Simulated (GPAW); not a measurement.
## Work function of 1T-BiSCl monolayer at several levels

Wanted: work functions and dipole of 1T-BiSCl monolayer, with the cost of each level. Where a layer proves gapped, the work function hangs on where the smearing puts the Fermi level, and the band edges take its place.

Calculated with GPAW 26.7.0; GPAW, PAW setups; layer in a repeated cell with vacuum, relaxation of atoms and in-plane cell, in the first sound run; inputs show where later runs differ.

## Step 1: Starting point

The cell holds 3 atoms: 1 Cl, 1 Bi and 1 S. Cell: a = 4.080 Å, b = 4.080 Å, c = 18.809 Å, α = 90.0°, β = 90.0°, γ = 120.0°. Vacuum lies along c.

## Step 2: Relaxing the atoms

The atoms are relaxed first, since the surface dipole, and with it the work function, follows the positions of the outer layers.

run.py

```python
import json
import numpy as np
from ase import Atoms
from ase.filters import FrechetCellFilter
from ase.optimize import BFGS
from gpaw import GPAW, PW

slab = Atoms(
    ['Cl', 'Bi', 'S'],
    positions=[
        [2.03988, 1.17772, 8.00000],
        [0.00000, 0.00000, 9.44258],
        [-0.00000, 2.35544, 10.80923]],
    cell=[[4.07975, 0.0, 0.0], [-2.03988, 3.53317, 0.0], [0.0, 0.0, 18.8092]],
    pbc=[True, True, True])

slab.calc = GPAW(mode=PW(600), xc='PBE', kpts={'size': (9, 9, 1), 'gamma': True},
                 occupations={'name': 'fermi-dirac', 'width': 0.05}, nbands='160%',
                 convergence={'density': 1e-05}, maxiter=200,
                 symmetry={'tolerance': 1e-3}, txt='slab.txt')
result = {}
# The in-plane cell is free; stress needs a cell that repeats along all three vectors
path = []
opt = BFGS(FrechetCellFilter(slab, mask=[1, 1, 0, 0, 0, 1]), maxstep=0.2)
opt.attach(lambda: path.append((slab.get_potential_energy(), slab.positions.tolist(), slab.get_forces().tolist())))
result['relaxed'] = bool(opt.run(fmax=0.02, steps=45))
result['path'] = path
result['cell'] = slab.cell.tolist()
print('in-plane lattice', slab.cell.cellpar().round(4)[[0, 1, 5]])
energy = slab.get_potential_energy()
fermi = slab.calc.get_fermi_level()
v = slab.calc.get_electrostatic_potential().mean((0, 1)) - fermi
n = slab.calc.get_pseudo_density().mean((0, 1))
L = slab.cell[2, 2]
z = np.arange(len(v)) * L / len(v)
low, high = slab.positions[:, 2].min(), slab.positions[:, 2].max()
below, above = np.interp([low - 5.8, high + 5.8], z, v)
slopes = [np.interp(x, z, np.gradient(v, z)) for x in (low - 5.8, high + 5.8)]
eps = np.array([[slab.calc.get_eigenvalues(k, s) for k in range(len(slab.calc.get_ibz_k_points()))]
                for s in range(slab.calc.get_number_of_spins())]) - fermi
top, bottom = eps[eps < 0].max(), eps[eps > 0].min()
dipole = slab.get_dipole_moment()[2]
print(f'energy {energy:.4f} eV, Fermi level {fermi:.4f} eV, dipole {dipole:.5f} e A')
print(f'potential 5.8 A off the faces, from the Fermi level: lower {below:.4f} eV, upper {above:.4f} eV')
print(f'slope of the potential there: lower {slopes[0]:.5f}, upper {slopes[1]:.5f} eV/A')
print(f'nearest levels on the mesh: {top:.4f} and {bottom:.4f} eV')
print('magnetic moment', round(slab.get_magnetic_moment(), 3))
result.update(energy=energy, fermi=fermi, dipole=dipole, below=below, above=above, slopes=slopes, edges=[top, bottom],
              z=z.tolist(), v=v.tolist(), n=n.tolist(), positions=slab.positions.tolist(),
              forces=slab.get_forces(apply_constraint=False).tolist(), moments=slab.get_magnetic_moments().tolist())
json.dump(result, open('result.json', 'w'))
```

Run with:

```
$ OMP_NUM_THREADS=1 OPENBLAS_NUM_THREADS=1 python run.py
```

Output:

```text
Step          Energy          fmax
BFGS:    0      -12.262982        1.542606
BFGS:    1      -12.330365        1.284769
BFGS:    2      -12.471646        0.319005
BFGS:    3      -12.477238        0.235700
BFGS:    4      -12.481008        0.220320
BFGS:    5      -12.488649        0.271233
BFGS:    6      -12.498307        0.268650
BFGS:    7      -12.505917        0.184864
BFGS:    8      -12.508927        0.114293
BFGS:    9      -12.509599        0.091137
BFGS:   10      -12.509854        0.059364
BFGS:   11      -12.509987        0.014995
in-plane lattice [  4.0632   4.0632 120.    ]
energy -12.5100 eV, Fermi level -2.7816 eV, dipole 0.03001 e A
potential 5.8 A off the faces, from the Fermi level: lower 5.9479 eV, upper 5.8666 eV
slope of the potential there: lower 0.02024, upper 0.02021 eV/A
nearest levels on the mesh: -0.9465 and 0.8307 eV
magnetic moment 0.0
```

The job ended after 9.3 min (1 thread of Arm Neoverse V1, shared host; peak memory 0.4 GiB).

Numbers from this step:

| Quantity | Value |
| --- | --- |
| dipole along the normal | 0.03001 e·Å |
| levels nearest the Fermi level on the mesh | -0.9465, 0.8307 eV from the Fermi level |

Table of electrostatic potential energy of an electron (without an applied field's), less the Fermi level, planar mean by z:

```tsv
z (Å)	electrostatic potential energy of an electron (without an applied field's), less the Fermi level, planar mean (eV)
0.0	5.91
0.5	5.92
1.0	5.93
1.5	5.94
2.0	5.95
2.5	5.96
3.0	5.97
3.5	5.98
4.0	5.99
4.5	6.00
5.0	6.01
5.5	6.00
6.0	5.95
6.5	5.59
7.0	3.61
7.5	-4.83
8.0	-6.74
8.5	-1.05
9.0	-6.82
9.5	-15.6
10.0	-8.96
10.5	-5.75
11.0	-10.2
11.5	0.00241
12.0	4.48
12.5	5.51
13.0	5.73
13.5	5.79
14.0	5.81
14.5	5.82
15.0	5.83
15.5	5.84
16.0	5.85
16.5	5.86
17.0	5.87
17.5	5.88
18.0	5.89
18.5	5.90
```

Pseudo valence density, planar mean against z:

z (Å), pseudo valence density, planar mean (e/Å³) and a bar:
```
      4.5       0.00 
      5.0       0.00 
      5.5       0.00 
      6.0       0.01 
      6.5       0.03 #
      7.0       0.14 ####
      7.5       0.33 ##########
      8.0       0.35 ###########
      8.5       0.26 ########
      9.0       0.38 ############
      9.5       0.99 ##############################
     10.0       0.50 ###############
     10.5       0.35 ###########
     11.0       0.26 ########
     11.5       0.22 #######
     12.0       0.07 ##
     12.5       0.01 
     13.0       0.00 
     13.5       0.00 
     14.0       0.00 
     14.5       0.00
```

The relaxation lowered the energy of the cell by 0.247 eV (energies extrapolated to zero smearing; the optimiser's log prints free energies). The largest force left on a free atom is 0.015 eV/Å.

## Step 3: Plane waves, PBE

With the geometry fixed, the planar mean of the potential gives the vacuum level on each side.

This step: GPAW, PAW setups; slab in vacuum (GPAW 26.7.0).

The cell differs from the one that the last finished run ended in (c 18.809 → 19.186 Å).

Edit run.py of step 2 so:

```diff
@@ -3,4 +3,2 @@
 from ase import Atoms
-from ase.filters import FrechetCellFilter
-from ase.optimize import BFGS
 from gpaw import GPAW, PW
@@ -10,21 +8,14 @@
     positions=[
-        [2.03988, 1.17772, 8.00000],
-        [0.00000, 0.00000, 9.44258],
-        [-0.00000, 2.35544, 10.80923]],
-    cell=[[4.07975, 0.0, 0.0], [-2.03988, 3.53317, 0.0], [0.0, 0.0, 18.8092]],
-    pbc=[True, True, True])
+        [2.03160, 1.17294, 8.00000],
+        [0.00000, -0.00000, 9.76086],
+        [-0.00000, 2.34588, 11.18582]],
+    cell=[[4.06319, -0.0, 0.0], [-2.0316, 3.51882, 0.0], [0.0, 0.0, 19.1858]],
+    pbc=[True, True, False])
 
-slab.calc = GPAW(mode=PW(600), xc='PBE', kpts={'size': (9, 9, 1), 'gamma': True},
+slab.calc = GPAW(mode=PW(400), xc='PBE', kpts={'size': (9, 9, 1), 'gamma': True},
                  occupations={'name': 'fermi-dirac', 'width': 0.05}, nbands='160%',
                  convergence={'density': 1e-05}, maxiter=200,
+                 poissonsolver={'dipolelayer': 'xy'},
                  symmetry={'tolerance': 1e-3}, txt='slab.txt')
 result = {}
-# The in-plane cell is free; stress needs a cell that repeats along all three vectors
-path = []
-opt = BFGS(FrechetCellFilter(slab, mask=[1, 1, 0, 0, 0, 1]), maxstep=0.2)
-opt.attach(lambda: path.append((slab.get_potential_energy(), slab.positions.tolist(), slab.get_forces().tolist())))
-result['relaxed'] = bool(opt.run(fmax=0.02, steps=45))
-result['path'] = path
-result['cell'] = slab.cell.tolist()
-print('in-plane lattice', slab.cell.cellpar().round(4)[[0, 1, 5]])
 energy = slab.get_potential_energy()
```

Output:

```text
energy -12.4267 eV, Fermi level -2.8486 eV, dipole 0.02259 e A
potential 5.8 A off the faces, from the Fermi level: lower 6.0569 eV, upper 5.7713 eV
slope of the potential there: lower -0.00002, upper 0.00003 eV/A
nearest levels on the mesh: -0.9456 and 0.8362 eV
magnetic moment 0.0
```

Elapsed: 24 s, on 1 thread; peak memory 0.21 GiB.

Numbers from this step:

```
dipole along the normal                    : 0.02259 e·Å
levels nearest the Fermi level on the mesh : -0.9456, 0.8362 eV from the Fermi level
upper work function                        : 5.771 eV
lower work function                        : 6.057 eV
upper ionisation energy                    : 6.717 eV
```

Electrostatic potential energy of an electron (without an applied field's), less the Fermi level, planar mean against z:

```tsv
z (Å)	electrostatic potential energy of an electron (without an applied field's), less the Fermi level, planar mean (eV)
0.0	5.91
0.5	6.06
1.0	6.06
1.5	6.06
2.0	6.06
2.5	6.06
3.0	6.06
3.5	6.06
4.0	6.06
4.5	6.06
5.0	6.06
5.5	6.05
6.0	6.02
6.5	5.85
7.0	4.94
7.5	0.253
8.0	-9.34
8.5	-2.23
9.0	-2.89
9.5	-12.7
10.0	-13.4
10.5	-5.54
11.0	-9.25
11.5	-4.76
12.0	3.12
12.5	5.21
13.0	5.65
13.5	5.75
14.0	5.77
14.5	5.77
15.0	5.77
15.5	5.77
16.0	5.77
16.5	5.77
17.0	5.77
17.5	5.77
18.0	5.77
18.5	5.77
19.0	5.84
```

The pseudo valence density, planar mean by z:

```tsv
z (Å)	pseudo valence density, planar mean (e/Å³)
0.00	0
0.64	0
1.28	0
1.92	0
2.56	0
3.20	1.4e-6
3.84	0
4.48	1.7e-5
5.33	2.5e-4
5.97	0.00211
6.61	0.0186
7.25	0.149
7.89	0.320
8.53	0.314
9.17	0.323
9.81	1.03
10.45	0.373
11.09	0.284
11.72	0.220
12.36	0.0453
13.00	0.00621
13.64	8.6e-4
14.50	6.4e-5
15.14	8.8e-6
15.78	1.6e-6
16.41	0
17.05	0
17.69	0
18.33	0
18.97	0
```

The layer is gapped, so the Fermi level lies somewhere inside the gap, set by smearing and numerics, and these work functions are no property of the material; the band edges below the vacuum level are. The potential is flat to 2.7e-5 eV/Å where it is read, so the vacuum is wide enough.

## Step 4: Self-consistent run: xc = "RPBE"

The same geometry under RPBE, to see how far the functional moves the levels against the vacuum.

Edit run.py of step 3 so:

```diff
@@ -14,3 +14,3 @@
 
-slab.calc = GPAW(mode=PW(400), xc='PBE', kpts={'size': (9, 9, 1), 'gamma': True},
+slab.calc = GPAW(mode=PW(400), xc='RPBE', kpts={'size': (9, 9, 1), 'gamma': True},
                  occupations={'name': 'fermi-dirac', 'width': 0.05}, nbands='160%',
```

Output:

```text
energy -11.6434 eV, Fermi level -2.7159 eV, dipole 0.02202 e A
potential 5.8 A off the faces, from the Fermi level: lower 5.9289 eV, upper 5.6506 eV
slope of the potential there: lower -0.00002, upper 0.00003 eV/A
nearest levels on the mesh: -0.9976 and 0.8839 eV
magnetic moment 0.0
```

Elapsed: 26 s, on 1 thread; peak memory 0.21 GiB.

Numbers from this step:

| Property | Result |
| --- | --- |
| dipole along the normal | 0.02202 e·Å |
| levels nearest the Fermi level on the mesh | -0.9976, 0.8839 eV from the Fermi level |
| upper work function | 5.651 eV |
| lower work function | 5.929 eV |
| upper ionisation energy | 6.648 eV |

Table of electrostatic potential energy of an electron (without an applied field's), less the Fermi level, planar mean by z:

z (Å), electrostatic potential energy of an electron (without an applied field's), less the Fermi level, planar mean (eV) and a bar from the least value:
```
      0.0        5.8 ##############################
      0.5        5.9 ##############################
      1.0        5.9 ##############################
      1.5        5.9 ##############################
      2.0        5.9 ##############################
      2.5        5.9 ##############################
      3.0        5.9 ##############################
      3.5        5.9 ##############################
      4.0        5.9 ##############################
      4.5        5.9 ##############################
      5.0        5.9 ##############################
      5.5        5.9 ##############################
      6.0        5.9 ##############################
      6.5        5.7 ##############################
      7.0        4.8 ############################
      7.5        0.1 #####################
      8.0       -9.5 ######
      8.5       -2.4 #################
      9.0       -3.1 ################
      9.5      -12.8 #
     10.0      -13.5 
     10.5       -5.7 ############
     11.0       -9.4 ######
     11.5       -4.9 #############
     12.0        3.0 #########################
     12.5        5.1 #############################
     13.0        5.5 #############################
     13.5        5.6 ##############################
     14.0        5.6 ##############################
     14.5        5.6 ##############################
     15.0        5.7 ##############################
     15.5        5.7 ##############################
     16.0        5.7 ##############################
     16.5        5.7 ##############################
     17.0        5.7 ##############################
     17.5        5.7 ##############################
     18.0        5.7 ##############################
     18.5        5.7 ##############################
     19.0        5.7 ##############################
```

The pseudo valence density, planar mean by z:

```tsv
z (Å)	pseudo valence density, planar mean (e/Å³)
0.00	0
0.43	0
1.07	0
1.49	0
2.13	0
2.56	0
2.98	0
3.62	2.4e-6
4.05	5.5e-6
4.69	3.0e-5
5.12	1.3e-4
5.54	5.3e-4
6.18	0.00438
6.61	0.0185
7.25	0.150
7.67	0.324
8.10	0.329
8.74	0.261
9.17	0.322
9.81	1.03
10.23	0.487
10.87	0.340
11.30	0.260
11.72	0.220
12.36	0.0452
12.79	0.0120
13.43	0.00169
13.86	4.7e-4
14.28	1.3e-4
14.92	1.9e-5
15.35	5.6e-6
15.99	0
16.41	0
16.84	0
17.48	0
17.91	0
18.55	0
18.97	0
```

Force by atom:

```tsv
atom	x (eV/Å)	y (eV/Å)	z (eV/Å)	size
Cl1	0.000	0.000	-0.177	0.177
Bi2	0.000	0.000	0.028	0.028
S3	0.000	0.000	0.149	0.149
```

The highest filled level lies 0.998 eV under the Fermi level, so the ionisation energy from the upper face is 5.651 + 0.998 = 6.648 eV, against 6.717 eV in the base run.

## Step 5: OptPBE vdW: xc = "optPBE-vdW"

The same geometry under optPBE-vdW, to see how far the functional moves the levels against the vacuum (the van der Waals functionals take revPBE setups).

Edit run.py of step 4 so:

```diff
@@ -14,3 +14,3 @@
 
-slab.calc = GPAW(mode=PW(400), xc='RPBE', kpts={'size': (9, 9, 1), 'gamma': True},
+slab.calc = GPAW(mode=PW(400), xc='optPBE-vdW', kpts={'size': (9, 9, 1), 'gamma': True},
                  occupations={'name': 'fermi-dirac', 'width': 0.05}, nbands='160%',
```

Output:

```text
energy -38.8443 eV, Fermi level -2.9857 eV, dipole 0.02186 e A
potential 5.8 A off the faces, from the Fermi level: lower 6.2389 eV, upper 5.9626 eV
slope of the potential there: lower -0.00003, upper 0.00003 eV/A
nearest levels on the mesh: -0.9651 and 0.8576 eV
magnetic moment 0.0
```

It took 38 s on 1 thread; peak memory 0.4 GiB.

Numbers from this step:

```
dipole along the normal                    : 0.02186 e·Å
levels nearest the Fermi level on the mesh : -0.9651, 0.8576 eV from the Fermi level
upper work function                        : 5.963 eV
lower work function                        : 6.239 eV
upper ionisation energy                    : 6.928 eV
```

Electrostatic potential energy of an electron (without an applied field's), less the Fermi level, planar mean against z:

```tsv
z (Å)	electrostatic potential energy of an electron (without an applied field's), less the Fermi level, planar mean (eV)
0.0	6.10
0.5	6.24
1.0	6.24
1.5	6.24
2.0	6.24
2.5	6.24
3.0	6.24
3.5	6.24
4.0	6.24
4.5	6.24
5.0	6.24
5.5	6.23
6.0	6.19
6.5	6.01
7.0	5.07
7.5	0.345
8.0	-9.29
8.5	-2.23
9.0	-2.94
9.5	-12.7
10.0	-13.4
10.5	-5.57
11.0	-9.24
11.5	-4.71
12.0	3.22
12.5	5.35
13.0	5.82
13.5	5.93
14.0	5.95
14.5	5.96
15.0	5.96
15.5	5.96
16.0	5.96
16.5	5.96
17.0	5.96
17.5	5.96
18.0	5.96
18.5	5.96
19.0	6.03
```

The highest filled level lies 0.965 eV under the Fermi level, so the ionisation energy from the upper face is 5.963 + 0.965 = 6.928 eV, against 6.717 eV in the base run.

## Step 6: Self-consistent run: xc = "vdW-DF2"

The same geometry under vdW-DF2, to see how far the functional moves the levels against the vacuum (the van der Waals functionals take revPBE setups).

Edit run.py of step 5 so:

```diff
@@ -14,3 +14,3 @@
 
-slab.calc = GPAW(mode=PW(400), xc='optPBE-vdW', kpts={'size': (9, 9, 1), 'gamma': True},
+slab.calc = GPAW(mode=PW(400), xc='vdW-DF2', kpts={'size': (9, 9, 1), 'gamma': True},
                  occupations={'name': 'fermi-dirac', 'width': 0.05}, nbands='160%',
```

Output:

```text
energy -239.6265 eV, Fermi level -3.1227 eV, dipole 0.02248 e A
potential 5.8 A off the faces, from the Fermi level: lower 6.4269 eV, upper 6.1427 eV
slope of the potential there: lower -0.00003, upper 0.00004 eV/A
nearest levels on the mesh: -0.9488 and 0.8430 eV
magnetic moment 0.0
```

Run time: 36 s. Hardware: 1 thread; peak memory 0.4 GiB.

This step gave:

```
dipole along the normal                    : 0.02248 e·Å
levels nearest the Fermi level on the mesh : -0.9488, 0.8430 eV from the Fermi level
upper work function                        : 6.143 eV
lower work function                        : 6.427 eV
upper ionisation energy                    : 7.091 eV
```

The electrostatic potential energy of an electron (without an applied field's), less the Fermi level, planar mean by z:

```tsv
z (Å)	electrostatic potential energy of an electron (without an applied field's), less the Fermi level, planar mean (eV)
0	6.28
1	6.43
2	6.43
3	6.43
4	6.43
5	6.42
6	6.38
7	5.23
8	-9.19
9	-3.03
10	-13.6
11	-9.20
12	3.34
13	6.00
14	6.13
15	6.14
16	6.14
17	6.14
18	6.14
19	6.21
```

The highest filled level lies 0.949 eV under the Fermi level, so the ionisation energy from the upper face is 6.143 + 0.949 = 7.091 eV, against 6.717 eV in the base run.

## Step 7: Self-consistent run: xc = "revPBE"

The same geometry under revPBE, to see how far the functional moves the levels against the vacuum.

Edit run.py of step 6 so:

```diff
@@ -14,3 +14,3 @@
 
-slab.calc = GPAW(mode=PW(400), xc='vdW-DF2', kpts={'size': (9, 9, 1), 'gamma': True},
+slab.calc = GPAW(mode=PW(400), xc='revPBE', kpts={'size': (9, 9, 1), 'gamma': True},
                  occupations={'name': 'fermi-dirac', 'width': 0.05}, nbands='160%',
```

Output:

```text
energy -11.7113 eV, Fermi level -2.7309 eV, dipole 0.02201 e A
potential 5.8 A off the faces, from the Fermi level: lower 5.9341 eV, upper 5.6560 eV
slope of the potential there: lower -0.00002, upper 0.00003 eV/A
nearest levels on the mesh: -0.9843 and 0.8755 eV
magnetic moment 0.0
```

Run time: 25 s. Hardware: 1 thread; peak memory 0.21 GiB.

Numbers from this step:

| Quantity | Value |
| --- | --- |
| dipole along the normal | 0.02201 e·Å |
| levels nearest the Fermi level on the mesh | -0.9843, 0.8755 eV from the Fermi level |
| upper work function | 5.656 eV |
| lower work function | 5.934 eV |
| upper ionisation energy | 6.640 eV |

Table of electrostatic potential energy of an electron (without an applied field's), less the Fermi level, planar mean by z:

```tsv
z (Å)	electrostatic potential energy of an electron (without an applied field's), less the Fermi level, planar mean (eV)
0.0	5.80
0.5	5.93
1.0	5.93
1.5	5.93
2.0	5.93
2.5	5.93
3.0	5.93
3.5	5.93
4.0	5.93
4.5	5.93
5.0	5.93
5.5	5.93
6.0	5.89
6.5	5.73
7.0	4.82
7.5	0.143
8.0	-9.46
8.5	-2.35
9.0	-3.02
9.5	-12.8
10.0	-13.5
10.5	-5.65
11.0	-9.36
11.5	-4.87
12.0	3.02
12.5	5.10
13.0	5.54
13.5	5.63
14.0	5.65
14.5	5.65
15.0	5.66
15.5	5.66
16.0	5.66
16.5	5.66
17.0	5.66
17.5	5.66
18.0	5.66
18.5	5.66
19.0	5.72
```

The highest filled level lies 0.984 eV under the Fermi level, so the ionisation energy from the upper face is 5.656 + 0.984 = 6.640 eV, against 6.717 eV in the base run.

## Step 8: Self-consistent run: xc = "LDA"

The same geometry under LDA, to see how far the functional moves the levels against the vacuum.

Edit run.py of step 7 so:

```diff
@@ -14,3 +14,3 @@
 
-slab.calc = GPAW(mode=PW(400), xc='revPBE', kpts={'size': (9, 9, 1), 'gamma': True},
+slab.calc = GPAW(mode=PW(400), xc='LDA', kpts={'size': (9, 9, 1), 'gamma': True},
                  occupations={'name': 'fermi-dirac', 'width': 0.05}, nbands='160%',
```

Output:

```text
energy -13.9001 eV, Fermi level -3.1575 eV, dipole 0.02503 e A
potential 5.8 A off the faces, from the Fermi level: lower 6.3630 eV, upper 6.0466 eV
slope of the potential there: lower -0.00003, upper 0.00003 eV/A
nearest levels on the mesh: -0.8608 and 0.7503 eV
magnetic moment 0.0
```

Elapsed: 24 s, on 1 thread; peak memory 0.21 GiB.

This step gave:

```yaml
dipole_along_the_normal: 0.02503 e·Å
levels_nearest_the_fermi_level_on_the_mesh: -0.8608, 0.7503 eV from the Fermi level
upper_work_function: 6.047 eV
lower_work_function: 6.363 eV
upper_ionisation_energy: 6.907 eV
```

The highest filled level lies 0.861 eV under the Fermi level, so the ionisation energy from the upper face is 6.047 + 0.861 = 6.907 eV, against 6.717 eV in the base run.

(Part 1 of 2 ends here.)

[Logs are printed without paths, hosts, clocks, repeated set-up lines and the standing remarks that a program may print on its own settings, such as how far it seeks lower states.]

[Hosts, paths, dates, database ids (printed as entryN), source tags and the programs' standing remarks are cut or masked in the printed files.]
